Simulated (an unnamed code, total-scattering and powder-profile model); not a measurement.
# Reading a pair distribution function

The sample is crystalline Al2V. Simulated PDF in the usual small-box form: Gaussian pair peaks weighted by bi bj/⟨b⟩² (atomic numbers for X-rays), the baseline −4πρ₀r, resolution damping and a Fourier cut at Qmax. Settings: X-ray weights (bi = Z), Uiso V 0.0057, Al 0.0071 Å², Qmax 30 Å⁻¹, Qdamp 0.02 Å⁻¹, Qbroad 0.01 Å⁻¹, δ₂ 2 Å², r up to 15.0 Å.

r in Å, G in Å⁻²: 0.90 -0.8, 1.00 -0.8, 1.10 -0.9, 1.20 -1.0, 1.30 -1.1, 1.40 -1.2, 1.50 -1.3, 1.60 -1.3, 1.70 -1.4, 1.80 -1.5, 1.90 -1.6, 2.00 -1.7, 2.10 -1.7, 2.20 -1.9, 2.30 -1.8, 2.40 -0.8, 2.50 2.9, 2.60 6.6, 2.70 7.2, 2.80 4.6, 2.90 0.1, 3.00 -2.2, 3.10 -2.6, 3.20 -2.7, 3.30 -2.7, 3.40 -2.3, 3.50 0.1, 3.60 4.1, 3.70 4.0, 3.80 -0.2, 3.90 -2.6, 4.00 -2.9, 4.10 -2.7, 4.20 -2.9, 4.30 -2.4, 4.40 -0.1, 4.50 3.5, 4.60 4.7, 4.70 2.2, 4.80 1.2, 4.90 2.0, 5.00 0.4, 5.10 -1.0, 5.20 -1.0, 5.30 -2.1, 5.40 -2.8, 5.50 -2.4, 5.60 -1.9, 5.70 0.6, 5.80 3.8, 5.90 2.9, 6.00 0.4, 6.10 0.8, 6.20 1.6, 6.30 0.8, 6.40 -1.2, 6.50 -2.8, 6.60 -2.6, 6.70 -2.8, 6.80 -2.6, 6.90 -0.1, 7.00 3.0, 7.10 5.1, 7.20 3.1, 7.30 -0.8, 7.40 -2.6, 7.50 -2.0, 7.60 -1.0, 7.70 -0.2, 7.80 1.1, 7.90 1.0, 8.00 0.1, 8.10 0.6, 8.20 0.8, 8.30 0.1, 8.40 -0.4, 8.50 -1.1, 8.60 -1.7, 8.70 0.9, 8.80 5.2, 8.90 3.8, 9.00 -2.1, 9.10 -4.4, 9.20 -3.4, 9.30 -0.7, 9.40 1.9, 9.50 1.7, 9.60 0.0, 9.70 -1.4, 9.80 -2.4, 9.90 -2.8, 10.00 -2.8, 10.10 -0.2, 10.20 4.1, 10.30 4.2, 10.40 0.8, 10.50 0.1, 10.60 0.5, 10.70 -0.1, 10.80 0.8, 10.90 2.2, 11.00 1.2, 11.10 -2.2, 11.20 -3.8, 11.30 -1.1, 11.40 3.1, 11.50 4.1, 11.60 0.8, 11.70 -2.7, 11.80 -2.6

**Question.** Assign the peaks at low r and give the coordination.

| maximum (Å) | G (Å⁻²) | heaviest pairs near it |
| --- | --- | --- |
| 2.67 | 7.4 | V–Al 2.518 to 2.763 Å, 9 per V on average; Al–Al 2.601 to 2.754 Å, 6 per Al on average |
| 3.65 | 4.9 | V–V 3.611 to 3.678 Å, 8 per V on average; Al–Al 3.629 to 3.678 Å, 6 per Al on average |

Weights bi bj/⟨b⟩² an atom pair: V–V 1.98, V–Al 1.12, Al–Al 0.63.

Below the shortest distance G follows −4πρ₀r with ρ₀ = 0.0669 Å⁻³, a slope of -0.840 Å⁻³. The cut at Qmax adds ripples of period 2π/Qmax = 0.21 Å.

The structure:

Space group P4/nmm (no. 129, origin choice 1), a = 3.6783 Å, c = 6.6303 Å.

| site | atom | x | y | z |
| --- | --- | --- | --- | --- |
| 2c | V | 1/2 | 0 | 0.3111 |
| 2c | Al | 1/2 | 0 | 0.6909 |
| 2a | Al | 1/2 | 1/2 | 0 |

The structure is made up (other elements in a known structure type) and was relaxed with DFT (PBEsol) in that symmetry; it need not be stable.

Run time: 35 s on 4 threads of Intel Xeon Platinum 8259CL at 2.50GHz (Skylake/Cascade Lake), shared host (unnamed code, cell relaxation, PBEsol, spin-polarised, Al2V, 6 atoms, k-mesh 7×7×5, cutoff 420 eV).

[A formula made up here can match a known compound.]
